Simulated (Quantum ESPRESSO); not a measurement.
**Band extrema and thermoelectric coefficients of SrCaTe2 (invented, CuAu-ordered zincblende type)**

How do electrons and holes move in SrCaTe2 (invented, CuAu-ordered zincblende type)? Find the band edges, their curvature and the transport coefficients against doping.

Calculated with Quantum ESPRESSO 7.5; DFT PBE, scalar-relativistic, plane waves, SG15 norm-conserving pseudopotentials.

Report form: the programs' logs are mostly left out.

### Step 1. Set-up

The structure is tetragonal, space group P-4m2 (No. 115). The conventional cell has a = 5.332 Å, b = 5.332 Å, c = 7.540 Å, α = 90.00°, β = 90.00°, γ = 90.00°. Nearest to Ca lie 4 Te at 3.26 Å. Nearest to Sr lie 4 Te at 3.26 Å. Nearest to Te lie 2 Ca at 3.26 Å and 2 Sr at 3.26 Å. Farther neighbours and most contacts between anions are not listed.

### Step 2. A first look on a coarse mesh

A cheap first run: it tells metal from semiconductor and sets the mesh and the occupations of what follows.

probe.in reads:

```
 &control
    calculation='scf',
    prefix='x',
    outdir='./tmp',
    pseudo_dir='./pseudo',
    tprnfor=.true.,
    tstress=.true.,
    verbosity='high',
 /
 &system
    ibrav=0,
    nat=4,
    ntyp=3,
    ecutwfc=60.0,
    occupations='smearing',
    smearing='gaussian',
    degauss=0.01,
 /
 &electrons
    conv_thr=1.0d-07,
    mixing_beta=0.7,
    electron_maxstep=100,
 /
ATOMIC_SPECIES
 Ca     40.0780  Ca.upf
 Sr     87.6200  Sr.upf
 Te    127.6000  Te.upf
CELL_PARAMETERS angstrom
     5.331720000    0.000000000    0.000000000
     0.000000000    5.331720000    0.000000000
     0.000000000    0.000000000    7.540190000
ATOMIC_POSITIONS crystal
 Ca     0.000000000   0.000000000   0.000000000
 Sr     0.500000000   0.500000000   0.500000000
 Te     0.000000000   0.500000000   0.250000000
 Te     0.500000000   0.000000000   0.750000000
K_POINTS automatic
 4 4 4 0 0 0
```

On the command line:

```sh
$ OMP_NUM_THREADS=1 mpirun -n 4 pw.x -nk 4 -in probe.in > probe.out
```

The job ended after 19 s (4 MPI ranks of AMD EPYC 9R14 (Zen 4), shared host; peak memory 0.16 GiB).

A gap read on the k-mesh alone can miss the band edges.

Numbers from this step:

```yaml
free_energy: -6612.2275 eV
energy_per_atom: -1653.0569 eV
volume_per_atom: 53.59 Å³
pressure: -1.86 GPa
gap_on_the_ground_state_mesh: 2.575 eV
```

Force by atom:

```csv
atom,x (eV/Å),y (eV/Å),z (eV/Å),size
Ca1,0.000,0.000,0.000,0.000
Sr2,0.000,0.000,0.000,0.000
Te3,0.000,0.000,-0.430,0.430
Te4,0.000,0.000,0.430,0.430
```

The cell starts stretched (-1.9 GPa), and the mesh shows a gap of 2.57 eV.

### Step 3. Relaxation

Gaps and masses hang on the geometry, which is therefore relaxed at this level first.

relax.in, as its differences from probe.in of step 2:

```diff
@@ -1,3 +1,3 @@
  &control
-    calculation='scf',
+    calculation='vc-relax',
     prefix='x',
@@ -7,3 +7,5 @@
     tstress=.true.,
-    verbosity='high',
+    forc_conv_thr=2.0d-05,
+    etot_conv_thr=1.0d-07,
+    nstep=40,
  /
@@ -14,10 +16,14 @@
     ecutwfc=60.0,
-    occupations='smearing',
-    smearing='gaussian',
-    degauss=0.01,
+    occupations='fixed',
+    nbnd=28,
  /
  &electrons
-    conv_thr=1.0d-07,
+    conv_thr=1.0d-11,
     mixing_beta=0.7,
     electron_maxstep=100,
+ /
+ &ions
+ /
+ &cell
+    press_conv_thr=0.1,
  /
```

On the command line:

```sh
$ OMP_NUM_THREADS=1 mpirun -n 4 pw.x -nk 4 -in relax.in > relax.out
```

Elapsed: 5.3 min, on 4 MPI ranks; peak memory 0.17 GiB; 21 min of CPU time.

Relaxation path (22 of 26):

```csv
step,energy less that of the first step (eV),largest force (eV/Å),volume (Å³)
1,0.0000,0.4252,214.35
2,-0.0298,0.3961,212.32
3,-0.0701,0.3555,209.30
5,-0.1719,0.2127,198.23
6,-0.1891,0.0561,191.18
7,-0.1899,0.0727,192.29
8,-0.1902,0.0655,192.63
9,-0.1906,0.0520,192.84
11,-0.1911,0.0039,193.16
12,-0.1911,0.0002,193.15
13,-0.1911,0.0004,193.13
14,-0.1911,0.0007,193.12
15,-0.1911,0.0010,193.11
16,-0.1911,0.0014,193.10
18,-0.1912,0.0022,193.07
19,-0.1912,0.0026,193.05
20,-0.1912,0.0029,193.03
21,-0.1912,0.0030,193.02
22,-0.1912,0.0025,193.03
24,-0.1912,0.0003,193.11
25,-0.1912,0.0000,193.12
26,-0.1908,0.0001,193.12
```

```csv
"conventional cell, symmetrised",before,after,change
a (Å),5.332,5.160,-3.2 %
b (Å),5.332,5.160,-3.2 %
c (Å),7.540,7.252,-3.8 %
volume (Å³/atom),53.59,48.28,-9.9 %
```

The atoms that moved most (Å, as changes of fractional coordinates times the final cell):

```csv
atom,dx,dy,dz,length
Te4,0.000,0.000,0.119,0.119
Te3,0.000,0.000,-0.119,0.119
```

The relaxed structure:

```cif
data_structure
_symmetry_space_group_name_H-M 'P 1'
_symmetry_Int_Tables_number 1
_cell_length_a 5.1604
_cell_length_b 5.1604
_cell_length_c 7.2521
_cell_angle_alpha 90.000
_cell_angle_beta 90.000
_cell_angle_gamma 90.000
_cell_volume 193.12
loop_
_atom_site_label
_atom_site_type_symbol
_atom_site_fract_x
_atom_site_fract_y
_atom_site_fract_z
_atom_site_occupancy
Ca1 Ca 0.00000 0.00000 0.00000 1
Sr2 Sr 0.50000 0.50000 0.50000 1
Te3 Te 0.00000 0.50000 0.23365 1
Te4 Te 0.50000 0.00000 0.76635 1
```

This step gave:

| Quantity | Value |
| --- | --- |
| free energy | -6612.4183 eV |
| energy per atom | -1653.1046 eV |
| volume per atom | 48.28 Å³ |
| pressure | -0.005 GPa |
| gap on the ground-state mesh | 2.759 eV |

The relaxation ends with a largest force of 5.5e-5 eV/Å.

### Step 4. Ground state

The self-consistent density of the unstrained cell, on which its band runs build.

scf.in reads:

```
 &control
    calculation='scf',
    prefix='x',
    outdir='./tmp',
    pseudo_dir='./pseudo',
    tprnfor=.true.,
    tstress=.true.,
 /
 &system
    ibrav=0,
    nat=4,
    ntyp=3,
    ecutwfc=60.0,
    occupations='fixed',
    nbnd=28,
 /
 &electrons
    conv_thr=1.0d-12,
    mixing_beta=0.7,
    electron_maxstep=100,
 /
ATOMIC_SPECIES
 Ca     40.0780  Ca.upf
 Sr     87.6200  Sr.upf
 Te    127.6000  Te.upf
CELL_PARAMETERS angstrom
     5.160378183    0.000000000    0.000000000
     0.000000000    5.160378183    0.000000000
     0.000000000    0.000000000    7.252143811
ATOMIC_POSITIONS crystal
 Ca     0.000000000   0.000000000   0.000000000
 Sr     0.500000000   0.500000000   0.500000000
 Te     0.000000000   0.500000000   0.233653210
 Te     0.500000000   0.000000000   0.766346790
K_POINTS automatic
 4 4 4 0 0 0
```

On the command line:

```sh
$ OMP_NUM_THREADS=1 mpirun -n 4 pw.x -nk 4 -in scf.in > scf.out
```

Run time: 21 s. Hardware: 4 MPI ranks; peak memory 0.15 GiB; 80 s of CPU time.

At this level the gap is 2.76 eV on the k-mesh of the self-consistent run, which can miss the band edges.

### Step 5. Bands over the whole zone

Transport needs the bands over the whole zone. They are solved at fixed density on 12×12×8 points, with empty bands.

nscf.in, as its differences from scf.in of step 4:

```diff
@@ -1,3 +1,4 @@
  &control
-    calculation='scf',
+  verbosity = 'high'
+    calculation='nscf',
     prefix='x',
@@ -5,6 +6,5 @@
     pseudo_dir='./pseudo',
-    tprnfor=.true.,
-    tstress=.true.,
  /
  &system
+  nbnd = 36
     ibrav=0,
@@ -14,5 +14,6 @@
     occupations='fixed',
-    nbnd=28,
  /
  &electrons
+  diago_full_acc = .true.
+  diago_thr_init = 1.0d-9
     conv_thr=1.0d-12,
@@ -35,2 +36,2 @@
 K_POINTS automatic
- 4 4 4 0 0 0
+ 12 12 8 0 0 0
```

On the command line:

```sh
$ OMP_NUM_THREADS=1 mpirun -n 4 pw.x -nk 4 -in nscf.in > nscf.out
```

The job ended after 1.9 min (4 MPI ranks; peak memory 0.11 GiB; 7.4 min of CPU time).

This step gave:

```
gap on the band mesh : 2.759 eV
```

### Step 6. Bands along a path

Eigenvalues along a path through the zone show the dispersion between the points of the mesh.

A path through the symmetry points, for the eye.

bands.in, as its differences from nscf.in of step 5:

```diff
@@ -2,3 +2,3 @@
   verbosity = 'high'
-    calculation='nscf',
+    calculation='bands',
     prefix='x',
@@ -35,3 +35,12 @@
  Te     0.500000000   0.000000000   0.766346790
-K_POINTS automatic
- 12 12 8 0 0 0
+K_POINTS crystal
+ 75
+   0.000000000  0.000000000  0.000000000 1
+   0.000000000  0.062500000  0.000000000 1
+   0.000000000  0.125000000  0.000000000 1
+   0.000000000  0.187500000  0.000000000 1
+   0.000000000  0.250000000  0.000000000 1
+   0.000000000  0.312500000  0.000000000 1
+   0.000000000  0.375000000  0.000000000 1
+   0.000000000  0.437500000  0.000000000 1
+      [... 67 more points cut here ...]
```

On the command line:

```sh
$ OMP_NUM_THREADS=1 mpirun -n 4 pw.x -nk 4 -in bands.in > bands.out
```

The job ended after 60 s (4 MPI ranks; peak memory 0.12 GiB; 4 min of CPU time).

Electronic bands along the path, in eV, zero at the Fermi or highest occupied level of the dense run; v1 is the highest filled band, c1 the lowest empty one:

```csv
point,v4,v3,v2,v1,c1,c2,c3,c4
Γ,-0.27,-0.20,-0.13,-0.13,2.76,3.00,4.05,4.47
halfway,-0.53,-0.25,-0.21,-0.10,3.25,3.66,4.26,4.27
X,-0.52,-0.44,-0.22,-0.07,3.95,4.03,4.22,4.31
halfway,-0.38,-0.36,-0.27,-0.04,3.28,3.38,4.08,4.44
M,-0.32,-0.18,-0.18,0.00,3.02,3.02,3.82,4.22
halfway,-0.73,-0.36,-0.19,-0.06,3.21,3.58,4.15,4.72
Γ,-0.27,-0.20,-0.13,-0.13,2.76,3.00,4.05,4.47
halfway,-0.30,-0.30,-0.11,-0.11,3.13,3.33,4.28,4.43
Z,-0.32,-0.32,-0.09,-0.09,3.51,3.70,4.40,4.60
halfway,-0.29,-0.28,-0.14,-0.09,3.92,4.09,4.28,4.54
R,-0.23,-0.18,-0.09,-0.06,4.01,4.31,4.46,4.56
halfway,-0.58,-0.41,-0.18,-0.10,3.66,3.71,4.19,4.47
A,-0.68,-0.68,-0.22,-0.22,3.22,3.22,4.03,4.47
halfway,-0.57,-0.47,-0.11,-0.10,3.99,4.05,4.17,4.36
Z,-0.32,-0.32,-0.09,-0.09,3.51,3.70,4.40,4.60
jump to X,-0.52,-0.44,-0.22,-0.07,3.95,4.03,4.22,4.31
halfway,-0.30,-0.24,-0.22,-0.08,4.00,4.18,4.37,4.43
R,-0.23,-0.18,-0.09,-0.06,4.01,4.31,4.46,4.56
jump to M,-0.32,-0.18,-0.18,0.00,3.02,3.02,3.82,4.22
halfway,-0.51,-0.22,-0.20,-0.20,3.12,3.12,3.93,4.35
A,-0.68,-0.68,-0.22,-0.22,3.22,3.22,4.03,4.47
```

On this path the gap is indirect, 2.76 eV, with the valence top at M and the conduction bottom at Γ. The least direct gap is 2.89 eV.

### Step 7. Effective masses

Central differences along 13 directions give the curvature at each extremum. Two step lengths are used, which the caption names.

bands.in, as its differences from that of step 6:

```diff
@@ -36,11 +36,11 @@
 K_POINTS crystal
- 75
+ 212
    0.000000000  0.000000000  0.000000000 1
-   0.000000000  0.062500000  0.000000000 1
-   0.000000000  0.125000000  0.000000000 1
-   0.000000000  0.187500000  0.000000000 1
-   0.000000000  0.250000000  0.000000000 1
-   0.000000000  0.312500000  0.000000000 1
-   0.000000000  0.375000000  0.000000000 1
-   0.000000000  0.437500000  0.000000000 1
-      [... 67 more points cut here ...]
+   0.006570398  0.000000000  0.000000000 1
+   0.000000000  0.006570398  0.000000000 1
+   0.000000000  0.000000000  0.009233716 1
+   0.004645973  0.004645973  0.000000000 1
+   0.004645973 -0.004645973  0.000000000 1
+   0.004645973  0.000000000  0.006529223 1
+   0.004645973  0.000000000 -0.006529223 1
+      [... 204 more points cut here ...]
```

Wall time 2.7 min (4 MPI ranks); peak memory 0.11 GiB.

Numbers from this step:

- gap: 2.759 eV
- least direct gap at the extrema: 2.889 eV

Principal masses from central differences at 0.008 and 0.03 1/Å; none where several bands meet, where no mass tensor could be fitted or where the gap at the point is too small for a parabola; 0.04 and 0.08 1/Å away from Γ, extrapolated to zero step, since the plane-wave count jumps with k. Band extrema:

```csv
band,point,k1,k2,k3,valleys in the zone,degeneracy,E - E_VBM (eV),direct gap there (eV),m1 (m_e),m2 (m_e),m3 (m_e),DOS mass of one valley (m_e),conductivity mass (m_e),non-parabolicity (1/eV)
conduction,Γ,0,0,0,1,1,2.759,2.889,0.294,0.294,0.303,0.297,0.297,-
conduction,M,-0.5,-0.5,0,1,2,3.014,3.014,-,-,-,-,-,-
valence,M,-0.5,-0.5,0,1,1,0,3.014,0.72,8.9,8.9,3.85,1.86,-
valence,R,0,-0.5,0.5,2,1,-0.064,4.079,-,-,-,-,-,-
```

Cartesian directions of the cell. Directional masses, by row:

```csv
band,point,branch from the edge,offset from the edge (eV),m along 100 (m_e),m along 010 (m_e),m along 001 (m_e),m along 110 (m_e),m along 101 (m_e),m along 011 (m_e),m along 111 (m_e)
conduction,Γ,1,0,0.294,0.294,0.303,0.294,0.299,0.299,0.297
conduction,M,1,0,2.14,2.14,1.44,1.46,1.72,1.72,1.45
conduction,M,2,0,0.961,0.961,1.44,1.22,1.15,1.15,1.28
valence,M,1,0,8.87,8.87,0.72,8.89,1.33,1.33,1.86
valence,R,1,0,-,2.6,0.862,5.41,1.94,1.34,2.08
valence,R,2,0.0246,0.759,-,-,1.54,1.52,-,2.38
valence,R,3,0.1166,-,2.03,1.27,4.53,2.76,1.56,2.44
```

Band alignment, in eV, zero at the valence-band maximum:

```csv
,energy (eV)
conduction Γ,2.76
conduction M,3.02
conduction M,3.02
valence M,0.00
valence R,-0.06
valence R,-0.09
valence R,-0.18
```

The refined gap is 2.759 eV, within a few meV of the value on the ground-state mesh. Spin–orbit coupling is left out, and with these heavy atoms it can move the edges and change the masses.

[end of part 1 of 2]

[Launcher and loader lines and one remark on files are left out of these logs.]

[Logs are printed without paths, hosts, clocks, repeated set-up lines and the standing remarks that a program may print on its own settings, such as how far it seeks lower states.]

[Hosts, paths, dates, database ids (printed as entryN), source tags and the programs' standing remarks are cut or masked in the printed files.]
